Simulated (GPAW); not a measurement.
**InP (F-43m): G0W0 with GPAW, start to end**

Aim: the G0W0 gap of InP (F-43m) on PBE, step by step.

Program: GPAW 26.7.0. Level of theory: PBE and many-body steps on it, plane waves. Results are calculated unless marked as measured.

Report form: the programs' logs are mostly left out.

The database entry behind the starting cell differs from later determinations by our own check (0.1 to 0.3 % short, probably kX units), so it need not match the best structure at ambient conditions.

**1. The structure**

Symmetry: F-43m, No. 216, cubic system. Conventional cell: a = 5.861 Å, b = 5.861 Å, c = 5.861 Å, α = 90.00°, β = 90.00°, γ = 90.00°. In has 4 P at 2.54 Å nearest. Nearest to P lie 4 In at 2.54 Å. Farther neighbours are not listed.

The cell and positions come from the Crystallography Open Database and are kept as given unless a step says otherwise.

**2. Ground state**

This step: GPAW 26.7.0; DFT, PBE, plane waves, PAW.

The ground-state density comes first.

The input, run.py:

```python
import json
import numpy as np
from gpaw.mpi import world
from ase import Atoms
from gpaw import GPAW, PW, FermiDirac

atoms = Atoms(['In', 'P'],
    cell=[[0.0000000000, 2.9305000000, 2.9305000000],
      [2.9305000000, 0.0000000000, 2.9305000000],
      [2.9305000000, 2.9305000000, 0.0000000000]],
    scaled_positions=[[0.0000000000, 0.0000000000, 0.0000000000],
      [0.2500000000, 0.2500000000, 0.2500000000]],
    pbc=(True, True, True))
calc = GPAW(mode=PW(450),
    xc='PBE',
    kpts={'size': (8, 8, 8), 'gamma': True},
    occupations=FermiDirac(0.001),
    nbands=-7,
    convergence={'density': 1e-6, 'bands': -3},
    maxiter=100,
    txt='gs.txt')
atoms.calc = calc
res = {'energy': atoms.get_potential_energy()}
kpts = calc.get_ibz_k_points()
res['kpts'] = kpts
res['eigenvalues'] = [calc.get_eigenvalues(kpt=k) for k in range(len(kpts))]
res['n_electrons'] = calc.get_number_of_electrons()
calc.write('gs.gpw')

if world.rank == 0:
    with open('result.json', 'w') as f:
        json.dump(res, f, default=lambda x: x.tolist())
```

Started as:

```console
> mpirun -n 4 gpaw python run.py
```

It took 7.3 s on 4 MPI ranks of Intel Xeon Platinum 8259CL at 2.50GHz (Skylake/Cascade Lake), shared host; peak memory 0.64 GiB; 29 s of CPU time.

Numbers from this step:

| Property | Result |
| --- | --- |
| total energy | -8.558 eV |
| gap | 0.7081 eV |
| k of the valence top | 0, 0, 0 |
| k of the conduction bottom | 0, 0, 0 |
| least direct gap | 0.7081 eV |

The gap is direct, at Γ.

**3. Bands along the symmetry lines**

Levels along a band path, at the cheap level, show where the edges lie and whether the meshes to come will hold them.

The input, run.py:

```python
import json
import numpy as np
from gpaw.mpi import world
from gpaw import GPAW

path = [[0.000000, 0.000000, 0.000000],
    [-0.062500, -0.062500, 0.000000],
    [-0.125000, -0.125000, 0.000000],
    [-0.187500, -0.187500, 0.000000],
    [-0.250000, -0.250000, 0.000000],
    [-0.312500, -0.312500, 0.000000],
    [-0.375000, -0.375000, 0.000000],
    [-0.437500, -0.437500, 0.000000],
    [-0.500000, -0.500000, 0.000000],
    [-0.484375, -0.484375, 0.031250],
    [-0.468750, -0.468750, 0.062500],
    [-0.453125, -0.453125, 0.093750],
    [-0.437500, -0.437500, 0.125000],
    [-0.421875, -0.421875, 0.156250],
    [-0.406250, -0.406250, 0.187500],
    [-0.390625, -0.390625, 0.218750],
    [-0.375000, -0.375000, 0.250000],
    [-0.375000, 0.000000, 0.375000],
    [-0.328125, 0.000000, 0.328125],
    [-0.281250, 0.000000, 0.281250],
    [-0.234375, 0.000000, 0.234375],
    [-0.187500, 0.000000, 0.187500],
    [-0.140625, 0.000000, 0.140625],
    [-0.093750, 0.000000, 0.093750],
    [-0.046875, 0.000000, 0.046875],
    [0.000000, 0.000000, 0.000000],
    [0.000000, 0.000000, 0.062500],
    [0.000000, 0.000000, 0.125000],
    [0.000000, 0.000000, 0.187500],
    [0.000000, 0.000000, 0.250000],
    [0.000000, 0.000000, 0.312500],
    [0.000000, 0.000000, 0.375000],
    [0.000000, 0.000000, 0.437500],
    [-0.000000, -0.000000, 0.500000],
    [-0.062500, -0.031250, 0.468750],
    [-0.125000, -0.062500, 0.437500],
    [-0.187500, -0.093750, 0.406250],
    [-0.250000, -0.125000, 0.375000],
    [-0.312500, -0.156250, 0.343750],
    [-0.375000, -0.187500, 0.312500],
    [-0.437500, -0.218750, 0.281250],
    [-0.500000, -0.250000, 0.250000],
    [-0.500000, -0.281250, 0.218750],
    [-0.500000, -0.312500, 0.187500],
    [-0.500000, -0.343750, 0.156250],
    [-0.500000, -0.375000, 0.125000],
    [-0.500000, -0.406250, 0.093750],
    [-0.500000, -0.437500, 0.062500],
    [-0.500000, -0.468750, 0.031250],
    [-0.500000, -0.500000, 0.000000]]
calc = GPAW('gs.gpw').fixed_density(kpts=path,
    symmetry='off',
    nbands=19,
    convergence={'bands': 15},
    txt='bands.txt')
res = {}
kpts = calc.get_ibz_k_points()
res['kpts'] = kpts
res['eigenvalues'] = [calc.get_eigenvalues(kpt=k) for k in range(len(kpts))]
res['n_electrons'] = calc.get_number_of_electrons()

if world.rank == 0:
    with open('result.json', 'w') as f:
        json.dump(res, f, default=lambda x: x.tolist())
```

Started as:

```console
> mpirun -n 4 gpaw python run.py
```

The job ended after 8.3 s (4 MPI ranks; peak memory 0.68 GiB).

Numbers from this step:

* gap: 0.7081 eV
* k of the valence top: 0, 0, 0
* k of the conduction bottom: 0, 0, 0
* least direct gap: 0.7081 eV

The gap is 0.708 eV, as in the run before at this level.

Electronic bands along the path, in eV, zero at the top of the highest filled band:

```csv
point,band 6,band 7,band 8,band 9,band 10,band 11,band 12,band 13
Γ,-11.52,0.00,0.00,0.00,0.71,4.06,4.06,4.06
halfway,-10.62,-3.33,-1.42,-1.42,2.48,3.13,6.36,6.36
X,-9.14,-5.75,-2.34,-2.34,1.76,2.28,9.21,9.57
halfway,-9.12,-5.71,-2.76,-2.24,2.04,2.88,8.38,8.69
U,-9.15,-5.61,-3.32,-1.95,2.36,4.39,7.49,7.53
jump to K,-9.15,-5.61,-3.32,-1.95,2.36,4.39,7.49,7.53
halfway,-10.53,-3.80,-2.02,-0.58,2.83,4.68,4.97,5.20
Γ,-11.52,0.00,0.00,0.00,0.71,4.06,4.06,4.06
halfway,-10.84,-3.44,-0.56,-0.56,1.79,4.77,4.77,5.31
L,-9.79,-5.74,-0.98,-0.98,1.50,4.80,4.80,7.11
halfway,-9.47,-5.55,-2.70,-1.64,3.17,4.18,5.87,7.22
W,-9.06,-5.60,-2.96,-2.93,4.29,4.38,5.55,6.20
halfway,-9.10,-5.68,-2.66,-2.66,2.69,3.11,7.64,7.73
X,-9.14,-5.75,-2.34,-2.34,1.76,2.28,9.21,9.57
```

**4. Empty states on the mesh, 6×6×6 mesh, 603 bands**

The sums over transitions need many empty states on a uniform mesh; this step solves for them.

The input, run.py:

```python
import json
import numpy as np
from gpaw.mpi import world
from gpaw import GPAW

calc = GPAW('gs.gpw').fixed_density(kpts={'size': (6, 6, 6), 'gamma': True},
    parallel={'domain': 1, 'band': 1},
    txt='nscf.txt')
calc.diagonalize_full_hamiltonian(nbands=603)
calc.write('full.gpw', mode='all')
res = {}
kpts = calc.get_ibz_k_points()
res['kpts'] = kpts
res['eigenvalues'] = [calc.get_eigenvalues(kpt=k) for k in range(len(kpts))]
res['n_electrons'] = calc.get_number_of_electrons()

if world.rank == 0:
    with open('result.json', 'w') as f:
        json.dump(res, f, default=lambda x: x.tolist())
```

Started as:

```console
> mpirun -n 4 gpaw python run.py
```

It took 12 s on 4 MPI ranks; peak memory 1.1 GiB; 49 s of CPU time.

This step gave:

```yaml
gap: 0.7081 eV
k_of_the_valence_top: 0, 0, 0
k_of_the_conduction_bottom: 0, 0, 0
least_direct_gap: 0.7081 eV
k_points_computed: 16
lowest_point_of_the_top_converged_band_above_the_valence_top: 289.0842 eV
```

On this mesh the gap is 0.708 eV.

**5. Screening and self-energy, 6×6×6 mesh, 276 bands, screening to 180 eV**

Now the one-shot GW correction: screening in the RPA, then the self-energy of the levels asked for.

This step: G0W0 on PBE, plane waves, PAW.

The input, run.py:

```python
import json
import numpy as np
from gpaw.mpi import world
from gpaw.response.g0w0 import G0W0

gw = G0W0('full.gpw',
    filename='gw',
    kpts=[0],
    bands=(7, 11),
    ecut=180,
    nbands=276,
    integrate_gamma='WS',
    ppa=True)
gw.calculate()
res = {mode: {k: v for k, v in r.items() if k != 'sigma_eskwn'}
       for mode, r in gw.all_results.items()}

if world.rank == 0:
    with open('result.json', 'w') as f:
        json.dump(res, f, default=lambda x: x.tolist())
```

Started as:

```console
> mpirun -n 4 gpaw python run.py
```

The job ended after 8.1 min (4 MPI ranks; peak memory 1.4 GiB; 32 min of CPU time).

Numbers from this step:

- G0W0 gap on the points computed: 1.349 eV
- least direct G0W0 gap on the computed points: 1.349 eV
- Z at the valence top: 0.7778
- Z at the conduction bottom: 0.7931
- starting gap on the mesh: 0.7081 eV
- k of the valence top: 0, 0, 0
- k of the conduction bottom: 0, 0, 0

The gap on the mesh goes from 0.71 eV to 1.35 eV, a correction of +0.64 eV.

Limits: finite bands, cutoff and mesh; no spin-orbit coupling. v1 is the top filled band, c1 the lowest empty one. The levels before and after the correction (eV, zero at the valence-band top of each column):

```csv
,conduction bottom,valence top
Kohn-Sham,0.71,0.00
G0W0,1.35,0.00
```

```csv
,level,energy (eV)
Kohn-Sham,Γ v2-v1,0.000
Kohn-Sham,Γ c1,0.708
Kohn-Sham,Γ c2,4.065
G0W0,Γ v2-v1,0.000
G0W0,Γ c1,1.349
G0W0,Γ c2,4.764
```

**6. Where the time went**

Times are wall times on 4 MPI ranks of Intel Xeon Platinum 8259CL at 2.50GHz (Skylake/Cascade Lake), shared host, good to a factor of about two.

```csv
step,time,share,memory (GiB)
ground state,7.3 s,1 %,0.64
bands along the symmetry lines,8.3 s,2 %,0.68
empty states on the mesh,12 s,2 %,1.1
screening and self-energy,8.1 min,95 %,1.4
```

**7. What came out**

```yaml
pbe_gap: 0.71 eV, direct
g0w0_gap_on_the_mesh: 1.35 eV
gw_settings: 6×6×6 mesh, 276 bands, screening to 180 eV, Godby-Needs plasmon pole
known_limits: not at the basis limit; no spin-orbit coupling
```

In words: G0W0 moves the gap on the mesh from 0.71 eV to 1.35 eV (+0.64 eV), with Z of 0.78 and 0.79 at the edges. Only 1 of the mesh's irreducible points was corrected, so a valley elsewhere could overtake. The dearest step here is «screening and self-energy». Bands and cutoff are finite, so the gap is not at the basis limit. The miss can reach some tenths of an eV and take either sign; the mesh is an error of its own. These stock PAW sets were not made for GW. In the G0W0 run levels were corrected at 1 k point alone, so a gap called «on the mesh» is the least over those, and an edge elsewhere would be missed. The many-body steps are scalar-relativistic: spin-orbit coupling is not in them.

[Paths, hosts, dates, memory and timing lines, banners, echoed tables and standing remarks are left out of the program output.]

[Logs are printed without paths, hosts, clocks, repeated set-up lines and the standing remarks that a program may print on its own settings, such as how far it seeks lower states.]

[Runs of the session that timed out or met a known fault of the program may be left out.]

[Hosts, paths, dates, database ids (printed as entryN), source tags and the programs' standing remarks are cut or masked in the printed files.]
